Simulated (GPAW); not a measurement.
**Screening of a field by V2NO2 MXene monolayer**

Aim: the dipole that a field along the normal induces in V2NO2 MXene monolayer.

Main program and level: GPAW 26.7.0; GPAW, PAW setups; layer in a repeated cell with vacuum, relaxation of atoms and in-plane cell, in the first sound run; inputs show where later runs differ.

Most raw output is cut from this account.

## 1. Starting point

The cell holds 5 atoms: 2 O, 2 V and 1 N. Cell: a = 2.941 Å, b = 2.941 Å, c = 20.572 Å, α = 90.0°, β = 90.0°, γ = 120.0°. Vacuum lies along c.

## 2. Relaxing the atoms

The atoms are relaxed first, since the surface dipole, and with it the work function, follows the positions of the outer layers.

Contents of run.py:

```python
import json
import numpy as np
from ase import Atoms
from ase.filters import FrechetCellFilter
from ase.optimize import BFGS
from gpaw import GPAW, PW

slab = Atoms(
    ['O', 'V', 'N', 'V', 'O'],
    positions=[
        [-0.00000, 1.69779, 8.00000],
        [1.47033, 0.84889, 9.12556],
        [0.00000, 0.00000, 10.28587],
        [-0.00000, 1.69779, 11.44617],
        [1.47033, 0.84889, 12.57173]],
    cell=[[2.94065, 0.0, 0.0], [-1.47033, 2.54668, 0.0], [0.0, 0.0, 20.5717]],
    pbc=[True, True, True],
    magmoms=[0.0, 2.0, 0.0, 2.0, 0.0])

slab.calc = GPAW(mode=PW(600), xc='PBE', kpts={'size': (12, 12, 1), 'gamma': True},
                 occupations={'name': 'fermi-dirac', 'width': 0.05}, nbands='160%',
                 convergence={'density': 1e-05}, maxiter=200,
                 symmetry={'tolerance': 1e-3}, txt='slab.txt')
result = {}
# The in-plane cell is free; stress needs a cell that repeats along all three vectors
path = []
opt = BFGS(FrechetCellFilter(slab, mask=[1, 1, 0, 0, 0, 1]), maxstep=0.2)
opt.attach(lambda: path.append((slab.get_potential_energy(), slab.positions.tolist(), slab.get_forces().tolist())))
result['relaxed'] = bool(opt.run(fmax=0.02, steps=45))
result['path'] = path
result['cell'] = slab.cell.tolist()
print('in-plane lattice', slab.cell.cellpar().round(4)[[0, 1, 5]])
energy = slab.get_potential_energy()
fermi = slab.calc.get_fermi_level()
v = slab.calc.get_electrostatic_potential().mean((0, 1)) - fermi
n = slab.calc.get_pseudo_density().mean((0, 1))
L = slab.cell[2, 2]
z = np.arange(len(v)) * L / len(v)
low, high = slab.positions[:, 2].min(), slab.positions[:, 2].max()
below, above = np.interp([low - 5.8, high + 5.8], z, v)
slopes = [np.interp(x, z, np.gradient(v, z)) for x in (low - 5.8, high + 5.8)]
eps = np.array([[slab.calc.get_eigenvalues(k, s) for k in range(len(slab.calc.get_ibz_k_points()))]
                for s in range(slab.calc.get_number_of_spins())]) - fermi
top, bottom = eps[eps < 0].max(), eps[eps > 0].min()
dipole = slab.get_dipole_moment()[2]
print(f'energy {energy:.4f} eV, Fermi level {fermi:.4f} eV, dipole {dipole:.5f} e A')
print(f'potential 5.8 A off the faces, from the Fermi level: lower {below:.4f} eV, upper {above:.4f} eV')
print(f'slope of the potential there: lower {slopes[0]:.5f}, upper {slopes[1]:.5f} eV/A')
print(f'nearest levels on the mesh: {top:.4f} and {bottom:.4f} eV')
print('magnetic moment', round(slab.get_magnetic_moment(), 3))
result.update(energy=energy, fermi=fermi, dipole=dipole, below=below, above=above, slopes=slopes, edges=[top, bottom],
              z=z.tolist(), v=v.tolist(), n=n.tolist(), positions=slab.positions.tolist(),
              forces=slab.get_forces(apply_constraint=False).tolist(), moments=slab.get_magnetic_moments().tolist())
json.dump(result, open('result.json', 'w'))
```

Started as:

```console
$ OMP_NUM_THREADS=1 OPENBLAS_NUM_THREADS=1 python run.py
```

The job ended after 36 min (1 thread of Intel Xeon Platinum 8259CL at 2.50GHz (Skylake/Cascade Lake), shared host; peak memory 0.66 GiB).

This step gave:

```
dipole along the normal                    : 3.78e-4 e·Å
levels nearest the Fermi level on the mesh : -0.008821, 0.01535 eV from the Fermi level
sum of the site moments                    : 0 μB
```

The electrostatic potential energy of an electron (without an applied field's), less the Fermi level, planar mean oscillates, so the rows of the table below give means over windows of 1.37 Å about each position, cut where the curve ends. Its maxima inside the range that stand out by 2 % of the span (Å: eV): 8.5: -10.4, 9.9: -8.73, 10.7: -8.73, 12.1: -10.4. Its minima: 8.1: -13.2, 9.1: -19.6, 10.3: -16.0, 11.5: -19.6, 12.4: -13.2.

The electrostatic potential energy of an electron (without an applied field's), less the Fermi level, planar mean by z; means over each step:

```tsv
z (Å)	electrostatic potential energy of an electron (without an applied field's), less the Fermi level, planar mean (eV)
0.69	6.30
2.06	6.30
3.43	6.30
4.79	6.30
6.17	6.24
7.54	-0.708
8.91	-14.8
10.28	-11.2
11.65	-14.7
13.02	-1.01
14.39	6.23
15.76	6.29
17.12	6.30
18.50	6.30
19.86	6.30
```

The pseudo valence density, planar mean oscillates, so the rows of the table below give means over windows of 1.11 Å about each position, cut where the curve ends. Its maxima inside the range that stand out by 2 % of the span (Å: e/Å³): 8.1: 1.05, 9.1: 2.11, 10.3: 0.830, 11.5: 2.11, 12.5: 1.05. Its minima: 8.6: 0.895, 9.8: 0.654, 10.8: 0.654, 12.0: 0.895.

Table of pseudo valence density, planar mean by z; means over each step:

z (Å), pseudo valence density, planar mean (e/Å³) and a bar:
```
     4.99       0.00 
     6.10       0.00 
     7.21       0.18 ####
     8.32       1.02 #####################
     9.43       1.29 ###########################
    10.54       0.79 ################
    11.65       1.45 ##############################
    12.76       0.66 ##############
    13.87       0.03 #
    14.98       0.00 
    16.09       0.00
```

The relaxation lowered the energy of the cell by 0.245 eV (energies extrapolated to zero smearing; the optimiser's log prints free energies). The largest force left on a free atom is 0.020 eV/Å.

## 3. The slab's potential

With the geometry fixed, the planar mean of the potential gives the vacuum level on each side.

This step: GPAW, PAW setups; slab in vacuum (GPAW 26.7.0).

The cell differs from the one that the last finished run ended in (c 20.572 → 20.398 Å).

Edit run.py of step 2 so:

```diff
@@ -3,4 +3,2 @@
 from ase import Atoms
-from ase.filters import FrechetCellFilter
-from ase.optimize import BFGS
 from gpaw import GPAW, PW
@@ -10,24 +8,17 @@
     positions=[
-        [-0.00000, 1.69779, 8.00000],
-        [1.47033, 0.84889, 9.12556],
-        [0.00000, 0.00000, 10.28587],
-        [-0.00000, 1.69779, 11.44617],
-        [1.47033, 0.84889, 12.57173]],
-    cell=[[2.94065, 0.0, 0.0], [-1.47033, 2.54668, 0.0], [0.0, 0.0, 20.5717]],
-    pbc=[True, True, True],
+        [-0.00000, 1.65969, 8.00000],
+        [1.43733, 0.82984, 9.01419],
+        [-0.00000, 0.00000, 10.19922],
+        [-0.00000, 1.65969, 11.38425],
+        [1.43733, 0.82984, 12.39844]],
+    cell=[[2.87466, -0.0, 0.0], [-1.43733, 2.48953, 0.0], [0.0, 0.0, 20.3984]],
+    pbc=[True, True, False],
     magmoms=[0.0, 2.0, 0.0, 2.0, 0.0])
 
-slab.calc = GPAW(mode=PW(600), xc='PBE', kpts={'size': (12, 12, 1), 'gamma': True},
+slab.calc = GPAW(mode=PW(500), xc='PBE', kpts={'size': (12, 12, 1), 'gamma': True},
                  occupations={'name': 'fermi-dirac', 'width': 0.05}, nbands='160%',
                  convergence={'density': 1e-05}, maxiter=200,
+                 poissonsolver={'dipolelayer': 'xy'},
                  symmetry={'tolerance': 1e-3}, txt='slab.txt')
 result = {}
-# The in-plane cell is free; stress needs a cell that repeats along all three vectors
-path = []
-opt = BFGS(FrechetCellFilter(slab, mask=[1, 1, 0, 0, 0, 1]), maxstep=0.2)
-opt.attach(lambda: path.append((slab.get_potential_energy(), slab.positions.tolist(), slab.get_forces().tolist())))
-result['relaxed'] = bool(opt.run(fmax=0.02, steps=45))
-result['path'] = path
-result['cell'] = slab.cell.tolist()
-print('in-plane lattice', slab.cell.cellpar().round(4)[[0, 1, 5]])
 energy = slab.get_potential_energy()
```

Wall time 2.6 min (1 thread); peak memory 0.3 GiB.

Numbers from this step:

```yaml
dipole_along_the_normal: 5.17e-4 e·Å
levels_nearest_the_fermi_level_on_the_mesh: -0.001925, 1.31e-4 eV from the Fermi level
upper_work_function: 6.324 eV
lower_work_function: 6.337 eV
site_moments: -0.002666, 0.2211, -0.001711, 0.2211, -0.002666 μB
sum_of_the_site_moments: 0.4351 μB
```

The electrostatic potential energy of an electron (without an applied field's), less the Fermi level, planar mean oscillates, so the rows of the table below give means over windows of 1.32 Å about each position, cut where the curve ends. Its maxima inside the range that stand out by 2 % of the span (Å: eV): 8.4: -10.4, 9.7: -8.66, 10.7: -8.66, 12.0: -10.4. Its minima: 8.0: -13.1, 9.0: -19.5, 10.2: -16.1, 11.4: -19.5, 12.4: -13.1.

The electrostatic potential energy of an electron (without an applied field's), less the Fermi level, planar mean by z; means over each step:

```tsv
z (Å)	electrostatic potential energy of an electron (without an applied field's), less the Fermi level, planar mean (eV)
0.66	6.34
1.98	6.34
3.30	6.34
4.62	6.33
5.94	6.30
7.26	2.07
8.58	-14.5
9.90	-12.2
11.22	-14.5
12.54	-5.81
13.86	6.02
15.18	6.32
16.50	6.32
17.82	6.32
19.14	6.32
```

Pseudo valence density, planar mean against z:

z (Å), pseudo valence density, planar mean (e/Å³) and a bar:
```
     0.00       0.00 
     0.57       0.00 
     1.13       0.00 
     1.70       0.00 
     2.27       0.00 
     2.64       0.00 
     3.21       0.00 
     3.78       0.00 
     4.34       0.00 
     4.91       0.00 
     5.48       0.00 
     6.04       0.00 
     6.61       0.01 
     7.18       0.11 ##
     7.55       0.46 #######
     8.12       1.03 ################
     8.69       1.31 ####################
     9.25       1.55 ########################
     9.82       0.70 ###########
    10.39       0.80 ############
    10.95       0.93 ##############
    11.52       1.92 ##############################
    12.09       0.90 ##############
    12.65       0.78 ############
    13.03       0.23 ####
    13.60       0.02 
    14.17       0.00 
    14.73       0.00 
    15.30       0.00 
    15.87       0.00 
    16.43       0.00 
    17.00       0.00 
    17.57       0.00 
    17.94       0.00 
    18.51       0.00 
    19.08       0.00 
    19.64       0.00 
    20.21       0.00
```

Site moment by atom:

```tsv
atom	site moment (μB)
O1	-0.003
V2	0.221
N3	-0.002
V4	0.221
O5	-0.003
```

Force by atom:

```tsv
atom	x (eV/Å)	y (eV/Å)	z (eV/Å)	size
O1	0.0000	0.0000	-0.0672	0.0672
V2	0.0000	0.0000	-0.0812	0.0812
N3	0.0000	0.0000	0.0000	0.0000
V4	0.0000	0.0000	0.0812	0.0812
O5	0.0000	0.0000	0.0672	0.0672
```

The potential is flat to 0.001 eV/Å where it is read, so the vacuum is wide enough.

## 4. In a field

A uniform field along the normal polarises the slab; the atoms stay fixed, so this is the electronic response alone.

Edit run.py of step 3 so:

```diff
@@ -4,2 +4,3 @@
 from gpaw import GPAW, PW
+from gpaw.external import ConstantElectricField
 
@@ -21,2 +22,3 @@
                  poissonsolver={'dipolelayer': 'xy'},
+                 external=ConstantElectricField(-0.2, [0, 0, 1]),
                  symmetry={'tolerance': 1e-3}, txt='slab.txt')
```

It took 30 min on 1 thread; peak memory 0.63 GiB.

Numbers from this step:

- dipole along the normal: -0.04339 e·Å
- levels nearest the Fermi level on the mesh: -0.002480, 1.28e-4 eV from the Fermi level
- site moments: -0.002731, 0.2249, -0.001702, 0.2170, -0.002603 μB
- sum of the site moments: 0.4349 μB
- potential below the slab, the applied field's own ramp left out: 5.783 eV from the Fermi level
- potential above the slab, the applied field's own ramp left out: 6.880 eV from the Fermi level

The electrostatic potential energy of an electron (without an applied field's), less the Fermi level, planar mean oscillates, so the rows of the table below give means over windows of 1.32 Å about each position, cut where the curve ends. Its maxima inside the range that stand out by 2 % of the span (Å: eV): 8.4: -10.7, 9.7: -8.75, 10.7: -8.56, 12.0: -10.0. Its minima: 8.0: -13.5, 9.0: -19.7, 10.2: -16.1, 11.4: -19.2, 12.4: -12.7.

Electrostatic potential energy of an electron (without an applied field's), less the Fermi level, planar mean against z; means over each step:

```tsv
z (Å)	electrostatic potential energy of an electron (without an applied field's), less the Fermi level, planar mean (eV)
0.66	5.86
1.98	5.78
3.30	5.78
4.62	5.78
5.94	5.75
7.26	1.56
8.58	-14.8
9.90	-12.3
11.22	-14.3
12.54	-5.37
13.86	6.57
15.18	6.87
16.50	6.88
17.82	6.88
19.14	6.88
```

Force by atom:

```tsv
atom	x (eV/Å)	y (eV/Å)	z (eV/Å)	size
O1	0.000	0.000	-0.017	0.017
V2	0.000	0.000	-0.135	0.135
N3	0.000	0.000	0.008	0.008
V4	0.000	0.000	0.027	0.027
O5	0.000	0.000	0.118	0.118
```

The dipole is now -0.0434 e Å, against 5.2e-4 in the run without a field.

## 5. In a field

Edit run.py of step 4 so:

```diff
@@ -22,3 +22,3 @@
                  poissonsolver={'dipolelayer': 'xy'},
-                 external=ConstantElectricField(-0.2, [0, 0, 1]),
+                 external=ConstantElectricField(-0.1, [0, 0, 1]),
                  symmetry={'tolerance': 1e-3}, txt='slab.txt')
```

Wall time 31 min (1 thread); peak memory 0.63 GiB.

This step gave:

* dipole along the normal: -0.02167 e·Å
* levels nearest the Fermi level on the mesh: -0.004148, 1.07e-4 eV from the Fermi level
* site moments: -0.002714, 0.2221, -0.001709, 0.2200, -0.002617 μB
* sum of the site moments: 0.4351 μB
* potential below the slab, the applied field's own ramp left out: 6.057 eV from the Fermi level
* potential above the slab, the applied field's own ramp left out: 6.605 eV from the Fermi level

The electrostatic potential energy of an electron (without an applied field's), less the Fermi level, planar mean oscillates, so the rows of the table below give means over windows of 1.32 Å about each position, cut where the curve ends. Its maxima inside the range that stand out by 2 % of the span (Å: eV): 8.4: -10.6, 9.7: -8.71, 10.7: -8.61, 12.0: -10.2. Its minima: 8.0: -13.3, 9.0: -19.6, 10.2: -16.1, 11.4: -19.4, 12.4: -12.9.

The electrostatic potential energy of an electron (without an applied field's), less the Fermi level, planar mean by z; means over each step:

```tsv
z (Å)	electrostatic potential energy of an electron (without an applied field's), less the Fermi level, planar mean (eV)
0.66	6.10
1.98	6.06
3.30	6.06
4.62	6.05
5.94	6.02
7.26	1.81
8.58	-14.7
9.90	-12.3
11.22	-14.4
12.54	-5.59
13.86	6.30
15.18	6.60
16.50	6.60
17.82	6.60
19.14	6.61
```

Force by atom:

```tsv
atom	x (eV/Å)	y (eV/Å)	z (eV/Å)	size
O1	0.000	0.000	-0.042	0.042
V2	0.000	0.000	-0.109	0.109
N3	0.000	0.000	0.005	0.005
V4	0.000	0.000	0.053	0.053
O5	0.000	0.000	0.092	0.092
```

The dipole is now -0.0217 e Å, against 5.2e-4 in the run without a field.

## 6. Field on

Edit run.py of step 5 so:

```diff
@@ -22,3 +22,3 @@
                  poissonsolver={'dipolelayer': 'xy'},
-                 external=ConstantElectricField(-0.1, [0, 0, 1]),
+                 external=ConstantElectricField(-0.05, [0, 0, 1]),
                  symmetry={'tolerance': 1e-3}, txt='slab.txt')
```

It took 20 min on 1 thread; peak memory 0.63 GiB.

## 7. Field on

Edit run.py of step 6 so:

```diff
@@ -22,3 +22,3 @@
                  poissonsolver={'dipolelayer': 'xy'},
-                 external=ConstantElectricField(-0.05, [0, 0, 1]),
+                 external=ConstantElectricField(0.05, [0, 0, 1]),
                  symmetry={'tolerance': 1e-3}, txt='slab.txt')
```

It took 27 min on 1 thread; peak memory 0.63 GiB.

The electrostatic potential energy of an electron (without an applied field's), less the Fermi level, planar mean oscillates, so the rows of the table below give means over windows of 1.32 Å about each position, cut where the curve ends. Its maxima inside the range that stand out by 2 % of the span (Å: eV): 8.4: -10.3, 9.7: -8.64, 10.7: -8.68, 12.0: -10.5. Its minima: 8.0: -13.0, 9.0: -19.4, 10.2: -16.1, 11.4: -19.5, 12.4: -13.2.

Table of electrostatic potential energy of an electron (without an applied field's), less the Fermi level, planar mean by z; means over each step:

z (Å), electrostatic potential energy of an electron (without an applied field's), less the Fermi level, planar mean (eV) and a bar from the least value:
```
     0.66        6.4 ##############################
     1.98        6.5 ##############################
     3.30        6.5 ##############################
     4.62        6.5 ##############################
     5.94        6.4 ##############################
     7.26        2.2 ########################
     8.58      -14.4 
     9.90      -12.2 ###
    11.22      -14.5 
    12.54       -5.9 ############
    13.86        5.9 #############################
    15.18        6.2 ##############################
    16.50        6.2 ##############################
    17.82        6.2 ##############################
    19.14        6.2 ##############################
```

[end of part 1 of 2]

[Logs are printed without paths, hosts, clocks, repeated set-up lines and the standing remarks that a program may print on its own settings, such as how far it seeks lower states.]

[Hosts, paths, dates, database ids (printed as entryN), source tags and the programs' standing remarks are cut or masked in the printed files.]
